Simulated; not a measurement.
Records of electronic-structure calculations. Some values are withheld and marked by numbers in brackets.

```xyz
7
Lattice="-2.194 2.194 7.041 2.194 -2.194 7.041 2.194 2.194 -7.041" Properties=species:S:1:pos:R:3 pbc="T T T" subject="Lattice dynamics of CsNaCaH4 (built on the sites of a database entry of Cs2CaH4)" method="DFT PBE+D3(BJ), scalar-relativistic, plane waves, PAW" program="unnamed code" settings_of_one_run="cutoff 420 eV, 8×8×8 k-mesh, 2×2×2 q-mesh, fixed occupations" cost="5 runs, 6.9 min in all on 8 threads of Intel Xeon 6975P-C (Granite Rapids), shared host (the runs of this entry)" notes="The structure was built from a prototype and need not be the compound’s stable phase. The program’s warnings: phonon interpolation lacks quadrupole term and vibrations at or below zero. The program warns that the interpolation holds no quadrupole term, so branches close to Γ can be off in this crystal. Spin-orbit coupling is left out, which can matter for the heavy elements here. In the phonons the program treats the change of the C6 weights of the dispersion term with coordination only in part. The starting cell was built on a prototype and not taken from a measurement, so the phase need not exist. The q mesh stands for a supercell only 8.8 Å across, so branches between the solved wavevectors are rough. These are harmonic frequencies at zero temperature: anharmonic shifts, linewidths and thermal expansion are left out." space_group_after_relaxation_within_0p01_a="I4mm" volume_per_atom="19.4 Å³" gap_on_the_k_mesh="2.80 eV" highest_optical_mode_at_the_zone_centre_no_lo_to_term="[1]" top_of_the_zone_centre_spectrum_with_the_field="1281 cm⁻¹" lowest_optical_zone_centre_mode="-219 cm⁻¹" mean_high_frequency_dielectric_constant="3.31" largest_born_charge_third_of_the_trace="1.70 e" lowest_mode_on_the_q_mesh_acoustic_modes_at_gamma_apart="-306 cm⁻¹" highest_frequency_on_the_path_or_at_a_solved_wavevector="1358 cm⁻¹" imaginary_modes_on_the_2x2x2_q_mesh="yes"
Na    0.000    0.000    9.002
Cs    0.000    0.000    4.874
Ca    0.000    0.000    0.015
H     0.000    0.000   11.696
H     0.000    0.000    2.178
H     2.194    0.000    0.198
H     0.000    2.194    0.198
```

Q: Give the missing entries.

[1] highest optical mode at the zone centre (no LO-TO term) (CsNaCaH4 (built on the sites of a database entry of Cs2CaH4)): 1222 cm⁻¹. Without the field, the optical modes at Γ span -219 to 1222 cm⁻¹ (negative means imaginary).

[Logs are printed without paths, hosts, clocks, repeated set-up lines and the standing remarks that a program may print on its own settings, such as how far it seeks lower states.]

[Hosts, paths, dates, database ids (printed as entryN), source tags and the programs' standing remarks are cut or masked in the printed files.]
